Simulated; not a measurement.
# O bridging a bond of graphene in every 18 sites: bands and core levels, part 5 of 5

Aim: core-level components, unfolded bands and work function of O bridging a bond of graphene in every 18 sites.

DFT, PBEsol, plane-wave PAW, default files, scalar-relativistic.

So far, work function, upper face (eV): step 2 (the plain sheet) 4.34; step 3 (relaxing the atoms) 4.89; step 4 (bands, DOS and potential) 4.89.

### 6. Without the dipole correction

Leaving out the dipole correction shows the spurious field between unlike faces.

Input file input.yaml:

```yaml
crystal:
  lattice:
    - [7.401, 0.0, 0.0]
    - [-3.7005, 6.4094540134, 0.0]
    - [0.0, 0.0, 15.3499695381]
  atoms:
    - { symbol: O, position: [0.000629884, 0.1665125823, 0.5550639554], spin: 0.3 }
    - { symbol: C, position: [0.4446024217, 0.8885492195, 0.4530034152] }
    - { symbol: C, position: [0.8827345905, 0.1076182875, 0.4750752652], spin: 0.3 }
    - { symbol: C, position: [0.8878622392, 0.4428431709, 0.4573722105], spin: 0.3 }
    - { symbol: C, position: [0.1133081302, 0.5555637335, 0.4573579786] }
    - { symbol: C, position: [0.8878513831, 0.7775114435, 0.4573435689], spin: 0.3 }
    - { symbol: C, position: [0.7769639259, 0.5547308207, 0.4544490873] }
    - { symbol: C, position: [0.5560245577, 0.1115687286, 0.4522616751], spin: 0.3 }
    - { symbol: C, position: [0.1184434961, 0.2254692764, 0.4750537914], spin: 0.3 }
    - { symbol: C, position: [0.4451400793, 0.5561242957, 0.4522547137] }
    - { symbol: C, position: [0.7753756304, 0.8832846947, 0.4581471939], spin: 0.3 }
    - { symbol: C, position: [0.225783184, 0.4497906841, 0.4581437452], spin: 0.3 }
    - { symbol: C, position: [0.4451402945, 0.2215022673, 0.4522517263] }
    - { symbol: C, position: [0.1133036793, 0.8902366666, 0.4573323257] }
    - { symbol: C, position: [0.556016046, 0.7769418505, 0.452258835], spin: 0.3 }
    - { symbol: C, position: [0.2241957033, 0.7783476013, 0.4544361228] }
    - { symbol: C, position: [0.7753824478, 0.2245916886, 0.4581669775], spin: 0.3 }
    - { symbol: C, position: [0.5565576519, 0.4445237192, 0.453007942] }
    - { symbol: C, position: [0.2257850643, 0.1084819692, 0.4581234823], spin: 0.3 }
magnetization:
  spin_polarized: true
kpoints:
  mp_grid: { grid: [6, 6, 1] }
scf:
  occupations: { method: fermi_dirac, width: 0.03 }
  n_extra_bands: 15
hamiltonian:
  xc: pbesol
  pseudopotentials: { kind: paw }
output:
  forces: true
  write_potential: true
  volumetric_format: []
  dos:
    projected:
      site_lists:
        centre: [2, 0, 8, 16, 10]
        next_shell: [7, 3, 18, 11, 14, 5, 13, 1, 4]
        far: [12, 6, 17, 15, 9]
    de: 0.05
    e_range: [-30, 12]
    method: { smearing: { sigma: 0.15, scheme: gaussian } }
```

Command:

```sh
dft run input.yaml --threads 8 --pin off --max-ram 12288MiB --backend cpu --events-out ev --progress --plain --runs-dir out
```

Numbers of over 12 decimals in the logs are rounded to 6 here.

The log of the run:

```text
[...]
Crystal: 19 atoms, lattice volume = 728.147 Å³
Basis set: ecut = 420 eV, 14307 PW (Γ), exchange–correlation on 100×100×216 points (8 copies of the dense FFT grid, shifted against one another)
Bands: 54, of which v1, the nominal top of the filled ones, is band 39 counted from 1 (38 counted from 0)
Symmetry: 1 space group operations
[...]
k-points: 20 of 36 (time reversal used)
[...]
Starting moments: Σ|m| = 3.3 μB on 11 of 19 sites
[...]
SCF iter   1: F=—  HF=-5006.922677 eV  |F-HF|=—  |Δ(HF+E_count)|=         —  Δρ=3.46e-2 (↑2.85e-2 ↓3.46e-2)  dr2=2.35e1  dr2_m=4.30e-1  M=0.046 μB ∫|m|=0.444 μB  β_m=0.30  ethr=3.10e-3  ⟨swp⟩=17.0  Hψ=15244  notcnv=0  defer=56
[...]
SCF iter  19: F=-4997.882439 eV  HF=-4997.882439 eV  |F-HF|=6.08e-10  |Δ(HF+E_count)|=  4.46e-10  Δρ=1.47e-7 (↑1.35e-7 ↓1.47e-7)  dr2=7.09e-10  dr2_m=6.10e-11  M=0.000 μB ∫|m|=0.000 μB  ethr=1.00e-12  ⟨swp⟩=7.0  Hψ=11248  notcnv=0
SCF 1 converged in 19 iterations: F = -4997.882439 eV  dr2 = 7.09e-10
[...]
SCF converged after 19 iterations
Magnetization: 0.0000 μB (39.0000 up, 39.0000 down)
Absolute magnetization: 0.0000 μB (∫|ρ↑−ρ↓|, with the PAW one-centre terms)
[...]
Per-site moments (μB) at R_I (Å): [(-5.064450029299386e-7, 0.594709), (1.5594730057402675e-7, 0.582804), (6.290013185489419e-7, 0.594709), (7.393788309506524e-7, 0.577148), (2.462446946350434e-7, 0.577138), (7.315815587947932e-7, 0.577142), (-9.006105986160085e-7, 0.582804), (3.950318092206804e-7, 0.581254), (3.530124008000387e-7, 0.594711), (-1.096386001019789e-7, 0.581245), (-3.9150515747261505e-7, 0.577142), (-2.8936611724994105e-7, 0.577138), (-1.0675410575097917e-7, 0.581233), (2.503237375093726e-7, 0.577132), (3.931112793120422e-7, 0.581251), (-7.230241769065073e-7, 0.582804), (-3.9716788989929284e-7, 0.577148), (3.7463997688693507e-7, 0.582804), (-2.9287301442913556e-7, 0.577132)]
Free energy (F): -4997.882439 eV
[...]
Internal energy: -4997.881206 eV  (E = F + TS)
E sigma→0 (E₀):  -4997.881823 eV
Entropy (-TS):   -0.001233 eV (-0.065 meV/atom)
Fermi energy:    -1.936012 eV
[...]
--- Forces (eV/Å), atoms counted from 1 ---
  atom   1  O     -0.00191547     0.00116011     0.02917093
  atom   2  C      0.00702182     0.00355296    -0.00051919
  atom   3  C     -0.01281919    -0.01142870    -0.01903025
  atom   4  C      0.00187427     0.00456848    -0.00346186
  atom   5  C     -0.00659189     0.00053810    -0.00203852
  atom   6  C      0.00695498     0.00114687    -0.00135734
  atom   7  C      0.00900845     0.00405769    -0.00307029
  atom   8  C     -0.00200240     0.00033177     0.00228798
  atom   9  C      0.01526872     0.00527477    -0.01789992
  atom  10  C      0.00076515     0.00272719     0.00213528
  atom  11  C     -0.00425166     0.00393064     0.00341993
  atom  12  C      0.00433978    -0.00227459     0.00362236
  atom  13  C      0.00351187     0.00066448     0.00202191
  atom  14  C     -0.00382483    -0.00612013    -0.00091879
  atom  15  C     -0.00028623    -0.00090378     0.00220529
  atom  16  C     -0.00770555    -0.00544873    -0.00297997
  atom  17  C     -0.00015047    -0.00421863     0.00356091
  atom  18  C     -0.00662869    -0.00413868    -0.00111223
  atom  19  C     -0.00257014     0.00657958     0.00395658
  max |Σ_I F_I| component: 7.20e-6 eV/Å
--- Band table (eV; the first three rows and the last of 40) ---
  k-point 0 ↑: bands = [... 35 lower, -5.0368, -4.5042, -3.0273, -1.9954, -1.8767, -0.9214, 1.1105, 1.6793, ... 11 higher]
  k-point 1 ↑: bands = [... 35 lower, -5.1920, -4.4734, -3.3137, -2.5440, -1.4889, -0.5793, 1.0471, 1.7154, ... 11 higher]
  k-point 2 ↑: bands = [... 35 lower, -4.8918, -4.5900, -3.8257, -3.2378, -1.0596, 0.0011, 0.6602, 0.8846, ... 11 higher]
  k-point 19 ↓: bands = [... 35 lower, -4.5833, -4.4074, -4.2014, -3.6943, -0.7584, 0.0572, 0.5717, 0.5754, ... 11 higher]
```

Wall time 1.9 min (8 threads of Arm Neoverse N1, shared host); peak memory 2.5 GiB.

Residual by cycle:

cycle, log10 residual and a bar from the least value:
```
        1        1.4 ##############################
        3       -0.9 ########################
        4       -1.4 ######################
        6       -3.5 #################
        8       -4.5 ##############
        9       -4.3 ##############
       11       -4.6 ##############
       12       -4.7 #############
       14       -5.8 ##########
       16       -7.8 #####
       17       -9.5 
       19       -9.1 #
```

The run finished; it serves as a test, and its numbers are not taken as the result.

### 7. Outcome

- work function: 4.89 eV (other face 4.29 eV)
- change from the clean face: +0.55 eV
- C core shifts among the listed atoms, from the last listed one: -0.07 to +1.67 eV

**Reading.** The Fermi level of O bridging a bond of graphene in every 18 sites lies 4.89 eV (other face 4.29 eV) below the vacuum, a change of +0.55 eV from the clean face. Core shifts: C -0.07 to +1.67 eV. Among the sites run, the most bound C 1s level is that of C3 (1.4 Å from O1), tied with C9, bonded to 3 C and 1 O; the least bound, 1.73 eV shallower, that of C4 (3.0 Å from O1), bonded to 3 C. That is the order that electronegative neighbours give as a rule, though screening of the hole enters too. These are excitation energies with the electron kept in the cell, so its attraction to the hole, which differs by site, enters the order. At 21.2 eV the valence spectrum has its highest listed peaks within 10.8 eV at 2.9 eV (C 2p) and 6.6 eV (C 2p). At 1486.7 eV the valence spectrum has its highest listed peaks within 24.9 eV at 7.2 eV (mixed, C 2s leading), 12.2 eV (C 2s), 15.1 eV (C 2s), 17.5 eV (C 2s) and 23.4 eV (O 2s). The shell named is the one with most of the intensity, cross sections included, not always the one with most states there. The k-mesh shows a small opening between filled and empty bands, but along the path they come within 0.05 eV of each other or close in steeply between the sampled points, which is below what this mesh and smearing resolve, so no gap is quoted; energies count from the top of the filled bands on the mesh, a little under the Fermi level.

[Logs are printed without paths, hosts, clocks, repeated set-up lines and the standing remarks that a program may print on its own settings, such as how far it seeks lower states.]

[Hosts, paths, dates, database ids (printed as entryN), source tags and the programs' standing remarks are cut or masked in the printed files.]

[Maps of the electrostatic potential energy from the program leave out the sawtooth potential of an applied field or a dipole correction, so their vacuum need not be flat; work functions include it.]
